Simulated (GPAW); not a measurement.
## Li chain with one Ag atom in line: current against bias, fitted and tested on a withheld row

System: Li chain with one Ag atom in line, 12 Li and 1 Ag in the cell. Cell as run: a = 9.000, b = 9.000, c = 37.889 Å, angles 90.0, 90.0, 90.0°, 13 atoms. From the study “Ballistic transport through a Li chain with one Ag atom in line, from relaxation to T(E)”.

Method: GPAW LCAO, PAW setups; relaxation of the junction within the symmetry of its start, lead ends held; GPAW LCAO, PAW setups; Landauer transmission from Green's functions with principal layers (ASE), zero bias (GPAW 26.7.0). Settings shared by all rows: DZP basis, PBE, grid spacing 0.2 Å, smearing width 0.1 eV, energies (-2, 2, 0.025) eV, broadening 0.0001 eV, 1×1×2 SCF mesh, 13 k-points along the leads, period 8.85 Å, temperature 300 K. The leads kept an estimated spacing and the cell its length, so the junction may be under some tension or compression. The geometry comes from the orbital basis, which tends to overbind, and kept the symmetry of the start, so a structure of lower symmetry may lie lower. The run had no spin polarisation, so a magnetic state, which chains and small molecules with open shells often have, wasn't tested. The currents use the zero-bias T(E) throughout, which holds only while the bias is small against the distance to the nearest feature.

Current through one cell, from the zero-bias transmission. not self-consistent under bias; the bias window is split evenly.

Results; the value marked ? is withheld:

```csv
bias (V),current (μA)
0.1,3.42
0.2,6.82
0.5,16.76
1,31.72
1.5,?
2,55.04
```

Q: Choose a law, fit it, and give the withheld current (bias = 1.5 V).

**Law.** With a transmission fixed at zero bias and a window split evenly, the current is odd in the bias: the first term is the conductance and the next ones follow the change of the transmission across the window. In symbols, I = c1 V + c3 V³ + c5 V⁵, with current in μA.

**Fit.** Least squares on 5 rows gives c1 = 34.1941, c3 = -2.7432 and c5 = 0.26866.

```
bias (V)  computed     fit  computed − fit
     0.1      3.42   3.417           0.003
     0.2      6.82   6.817           0.003
     0.5     16.76  16.763          -0.003
       1     31.72  31.720           0.000
       2     55.04  55.040           0.000
```

In this fit the linear term is a conductance of 0.441 G₀ (G₀ = 77.48 μS).

**Prediction.** At bias = 1.5 V the law predicts 44.073 μA. The computed value is 44.03 μA, 0.043 below the prediction (0.1 % of it). The row lies between fitted rows, so this is an interpolation. The miss is 18 times the rms residual of the fit, 0.002.

Cost of the run (GPAW, transmission, PBE, LCAO, Li12Ag, 13 atoms, k-mesh 1×1×2, basis dzp, transverse mesh 1×1): 28 s of wall time on 1 thread of Arm Neoverse V2, shared host.

[Logs are printed without paths, hosts, clocks, repeated set-up lines and the standing remarks that a program may print on its own settings, such as how far it seeks lower states.]

[Hosts, paths, dates, database ids (printed as entryN), source tags and the programs' standing remarks are cut or masked in the printed files.]
